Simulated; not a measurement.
# LiBeF3 (model cell, started as cubic perovskite with Be in the octahedra): phonon inputs changed

Wanted: the effect of changed and faulty phonon settings on LiBeF3 (model cell, started as cubic perovskite with Be in the octahedra).

Calculated with an electronic-structure code; DFT PBE, scalar-relativistic, plane waves, PAW; PAW set soft_1.

Most raw output is cut from this account.

The structure was built from a prototype and need not be the compound's stable phase.

## Step 1: The starting structure

The structure is cubic, space group Pm-3m (No. 221). The conventional cell has a = 3.497 Å, b = 3.497 Å, c = 3.497 Å, α = 90.00°, β = 90.00°, γ = 90.00°. Nearest to Li lie 12 F at 2.47 Å. Nearest to Be lie 6 F at 1.75 Å. F has 2 Be at 1.75 Å nearest. Farther neighbours and most contacts between anions are not listed.

## Step 2: Zone-centre response

The cell comes from relaxations at this level that are not shown. The zone centre comes first: it holds the modes that light can see, as far as symmetry allows. The response to a homogeneous field gives the Born charges and the dielectric tensor.

File input.yaml:

```yaml
crystal:
  lattice:
    - [3.497342264, 0.0, 0.0]
    - [0.0, 3.497342264, 0.0]
    - [0.0, 0.0, 3.497342264]
  atoms:
    - { symbol: Li, position: [0.0, 0.0, 0.0] }
    - { symbol: Be, position: [0.5, 0.5, 0.5] }
    - { symbol: F, position: [0.5, 0.5, 0.0] }
    - { symbol: F, position: [0.5, 0.0, 0.5] }
    - { symbol: F, position: [0.0, 0.5, 0.5] }
kpoints:
  mp_grid: { grid: [8, 8, 8] }
hamiltonian:
  xc: pbe
  pseudopotentials: { kind: paw, paw: { folder: soft_1 } }
scf:
  occupations: { method: fixed }
output:
  eigenvalues: true
phonons:
  method: dfpt
  dielectric: true
  rigid_motions: translations
```

Command:

```
> dft run input.yaml --threads 4 --pin off --max-ram 16384MiB --backend cpu --events-out ev --progress --plain --runs-dir out
```

Wall time 18 s (4 threads of Arm Neoverse V1, shared host); peak memory 0.76 GiB.

Numbers from this step:

- gap on the k-mesh: 7.529 eV
- volume per atom: 8.555 Å³
- sum-rule residual before enforcement: 0.003748 eV/Å²
- miss of the charge sum rule: 5.08e-5 e
- point group: m-3m
- highest optical mode at the zone centre (no LO-TO term): 485.9 cm⁻¹
- lowest optical zone-centre mode: -208.5 cm⁻¹
- mean high-frequency dielectric constant: 2.172
- largest Born charge (third of the trace): 2.189 e
- top of the zone-centre spectrum with the field: 705.3 cm⁻¹

Without the LO-TO term. Patterns of degenerate modes are one choice out of their space. Modes at Γ, with each element's share of the kinetic energy (negative means imaginary):

| mode | frequency (cm⁻¹) | symmetry | Li % | Be % | F % |
| --- | --- | --- | --- | --- | --- |
| 1 | -208.5 | T1u | 75 | 8 | 17 |
| 2 | -208.5 | T1u | 75 | 8 | 17 |
| 3 | -208.5 | T1u | 75 | 8 | 17 |
| 4 | 0.0 | acoustic | 10 | 12 | 78 |
| 5 | 0.0 | acoustic | 10 | 12 | 78 |
| 6 | 0.0 | acoustic | 10 | 12 | 78 |
| 7 | 207.7 | T1u | 14 | 75 | 11 |
| 8 | 207.7 | T1u | 14 | 75 | 11 |
| 9 | 207.7 | T1u | 14 | 75 | 11 |
| 10 | 212.5 | T2u | 0 | 0 | 100 |
| 11 | 212.5 | T2u | 0 | 0 | 100 |
| 12 | 212.5 | T2u | 0 | 0 | 100 |
| 13 | 485.9 | T1u | 1 | 5 | 94 |
| 14 | 485.9 | T1u | 1 | 5 | 94 |
| 15 | 485.9 | T1u | 1 | 5 | 94 |

Displacements in mode 3 (-208.5 cm⁻¹), the largest set to 1:
```
Li1  1.00 -0.37 -0.17
Be2  0.28 -0.10 -0.05
F3  -0.17  0.06  0.03
F4  -0.17  0.06  0.03
F5  -0.15  0.06  0.03
```

Displacements in mode 10 (212.5 cm⁻¹), the largest set to 1:
```
Li1  0.00  0.00  0.00
Be2  0.00  0.00  0.00
F3   1.00 -0.20  0.00
F4  -1.00  0.00 -0.52
F5   0.00  0.20  0.52
```

Before it was imposed, the acoustic sum rule was missed by 0.0037 eV/Å² and the charge sum rule by 5.1e-5 e. Small misses are needed for a sound result but don't prove that mesh and cutoff are converged. The lowest optical mode is imaginary, 208.5i cm⁻¹, so the energy falls along it.

## Step 3: The dispersion

Stability and thermal properties need the whole zone. Linear response on a 4×4×4 q mesh gives force constants as far as a supercell of that size would, and the tensors from the zone-centre run are typed in so that the long-range dipole term is interpolated apart.

input.yaml, the sections that differ from step 2:

```yaml
phonons:
  method: dfpt
  qmesh: [4, 4, 4]
  temperatures: { t_max: 1000, t_step: 50 }
  qpath:
    path:
      - [[0.0, 0.0, 0.0], [0.0, 0.5, 0.0], [0.5, 0.5, 0.0], [0.0, 0.0, 0.0], [0.5, 0.5, 0.5], [0.0, 0.5, 0.0]]
      - [[0.5, 0.5, 0.5], [0.5, 0.5, 0.0]]
    npoints: 10
  non_analytic_term:
    high_frequency_dielectric_tensor: [[2.1716, 0.0, 0.0], [0.0, 2.1716, 0.0], [0.0, 0.0, 2.1716]]
    born_effective_charges:
      - { species: Li, tensor: [[1.1859, 0.0, 0.0], [0.0, 1.1859, 0.0], [0.0, 0.0, 1.1859]] }
      - { species: Be, tensor: [[2.1891, 0.0, 0.0], [0.0, 2.1891, 0.0], [0.0, 0.0, 2.1891]] }
      - { species: F, tensor: [[-0.8756, 0.0, 0.0], [0.0, -0.8756, 0.0], [0.0, 0.0, -1.6238]] }
      - { species: F, tensor: [[-0.8756, 0.0, 0.0], [0.0, -1.6238, 0.0], [0.0, 0.0, -0.8756]] }
      - { species: F, tensor: [[-1.6238, 0.0, 0.0], [0.0, -0.8756, 0.0], [0.0, 0.0, -0.8756]] }
    source: "zone-centre run at this cell"
# crystal, kpoints, hamiltonian, scf, output: as in step 2
```

It took 3.8 min on 4 threads; peak memory 1.1 GiB; 15 min of CPU time.

This step gave:

* sum-rule residual before enforcement: 0.003750 eV/Å²
* lowest frequency on the path: -208.5 cm⁻¹
* highest frequency on the path or at a solved wavevector: 705.3 cm⁻¹
* lowest mode on the q mesh (acoustic modes at Γ apart): -208.5 cm⁻¹

Frequencies (cm⁻¹) solved at each irreducible wavevector; negative means imaginary. Frequencies by wavevector, by row:

| q in reciprocal lattice units | star | mode 1 | mode 2 | mode 3 | mode 4 | mode 13 | mode 14 | mode 15 |
| --- | --- | --- | --- | --- | --- | --- | --- | --- |
| 0 0 0 | 1 | -208.5 | -208.5 | -208.5 | 0 | 485.9 | 485.9 | 485.9 |
| 0 0 0.25 | 6 | -191.8 | -191.8 | 104.1 | 104.1 | 471.1 | 496 | 686.9 |
| 0 0 -0.5 | 3 | -168.7 | -168.7 | 119.1 | 119.1 | 451.3 | 523.1 | 657.3 |
| 0 0.25 0.25 | 12 | -189.7 | -178.1 | -13.4 | 26.2 | 507.8 | 509.7 | 685.3 |
| 0 0.25 -0.5 | 12 | -165.2 | -160.5 | -102.6 | -46.6 | 505.5 | 592.1 | 652 |
| 0 -0.5 -0.5 | 3 | -170.4 | -159.4 | -159.4 | -151.2 | 556.7 | 647.1 | 647.1 |
| 0.25 0.25 0.25 | 8 | -172.5 | -172.5 | -122.9 | -37.5 | 487.2 | 528.7 | 677.1 |
| 0.25 0.25 -0.5 | 12 | -157.1 | -147.9 | -140.6 | -70.5 | 521.6 | 611.5 | 632.9 |
| 0.25 -0.5 -0.5 | 6 | -171 | -143.2 | -143.2 | -137.3 | 600.1 | 613.4 | 613.4 |
| -0.5 -0.5 -0.5 | 1 | -171.6 | -171.6 | -171.6 | -123.3 | 573.3 | 573.3 | 617.8 |

Symmetry leaves 10 wavevectors to solve. The lowest mode among them, the acoustic zeros apart, lies at Γ and is imaginary, 208.5i cm⁻¹, so the energy falls along it.

## Step 4: Test: Anderson mixing at beta 1.5

The change under test: Anderson mixing at beta 1.5. Strong mixing can keep the SCF from settling. Against the base run the input also has no typed dielectric and Born tensors, no q mesh and a cap on SCF iterations.

This step: DFT PBE, scalar-relativistic, plane waves, PAW.

input.yaml, the sections that differ from step 3:

```yaml
scf:
  occupations: { method: fixed }
  max_iter: 50
  mixing: { algorithm: anderson, beta: 1.5, ndim: 1, preconditioner: none }
phonons:
  method: dfpt
# crystal, kpoints, hamiltonian, output: as in step 3
```

Run time: 0.02 s. Hardware: 4 threads; peak memory 0.032 GiB.

The input was rejected at the start.

The program's message: “Error: invalid value for `scf.mixing.beta`: must be finite and in (0, 1]; got 1.5”

The fault put into the input: mixing far too strong.

## Step 5: Test: Fermi-Dirac smearing 0.025 eV

The change under test: Fermi-Dirac smearing 0.025 eV. Smearing changes how the states near the Fermi level or the gap screen a displacement. Against the base run the input also has a 2×2×2 q mesh and no typed dielectric and Born tensors.

This step: DFT PBE, scalar-relativistic, plane waves, PAW; PAW set soft_1.

input.yaml, the sections that differ from step 4:

```yaml
scf:
  occupations: { method: fermi_dirac, width: 0.025 }
phonons:
  method: dfpt
  qmesh: [2, 2, 2]
  temperatures: { t_max: 1000, t_step: 50 }
  qpath:
    path:
      - [[0.0, 0.0, 0.0], [0.0, 0.5, 0.0], [0.5, 0.5, 0.0], [0.0, 0.0, 0.0], [0.5, 0.5, 0.5], [0.0, 0.5, 0.0]]
      - [[0.5, 0.5, 0.5], [0.5, 0.5, 0.0]]
    npoints: 10
# crystal, kpoints, hamiltonian, output: as in step 4
```

The job ended after 50 s (4 threads; peak memory 0.59 GiB).

This step gave:

```
sum-rule residual before enforcement : 0.003747 eV/Å²
miss of the charge sum rule          : 5.06e-5 e
```

Frequencies (cm⁻¹) solved at each irreducible wavevector; negative means imaginary. Frequencies by wavevector, by row:

| q in reciprocal lattice units | star | mode 1 | mode 2 | mode 3 | mode 4 | mode 13 | mode 14 | mode 15 |
| --- | --- | --- | --- | --- | --- | --- | --- | --- |
| 0 0 0 | 1 | -208.5 | -208.5 | -208.5 | 0 | 485.9 | 485.9 | 485.9 |
| 0 0 -0.5 | 3 | -168.7 | -168.7 | 119.1 | 119.1 | 451.3 | 523.1 | 657.3 |
| 0 -0.5 -0.5 | 3 | -170.4 | -159.4 | -159.4 | -151.2 | 556.7 | 647.1 | 647.1 |
| -0.5 -0.5 -0.5 | 1 | -171.6 | -171.6 | -171.6 | -123.3 | 573.3 | 573.3 | 617.8 |

Without the LO-TO term. Patterns of degenerate modes are one choice out of their space. The modes at Γ (shares of kinetic energy by element, %) (negative means imaginary):

(Unchanged from step 2.)

With Fermi-Dirac smearing 0.025 eV the modes at Γ move by less than 0.1 cm⁻¹. The gap is many times the width, so the smearing changes the occupations by next to nothing.

## Step 6: What came out

| Item | Value |
| --- | --- |
| highest optical mode at the zone centre (no LO-TO term), base | 486 cm⁻¹ |
| lowest optical zone-centre mode, base | -208 cm⁻¹ |
| highest optical mode at the zone centre (no LO-TO term), Fermi-Dirac smearing 0.025 eV | 486 cm⁻¹ |
| lowest optical zone-centre mode, Fermi-Dirac smearing 0.025 eV | -208 cm⁻¹ |

In words: With Anderson mixing at beta 1.5 the run was refused at the start: mixing far too strong. With Fermi-Dirac smearing 0.025 eV the modes at Γ move by less than 0.1 cm⁻¹. The gap is many times the width, so the smearing changes the occupations by next to nothing. The base run itself has imaginary modes: it ran to its end, but the structure is not a minimum. The starting cell was built on a prototype and not taken from a measurement, so the phase need not exist. These are harmonic frequencies at zero temperature: anharmonic shifts, linewidths and thermal expansion are left out.

[Logs are printed without paths, hosts, clocks, repeated set-up lines and the standing remarks that a program may print on its own settings, such as how far it seeks lower states.]

[Hosts, paths, dates, database ids (printed as entryN), source tags and the programs' standing remarks are cut or masked in the printed files.]
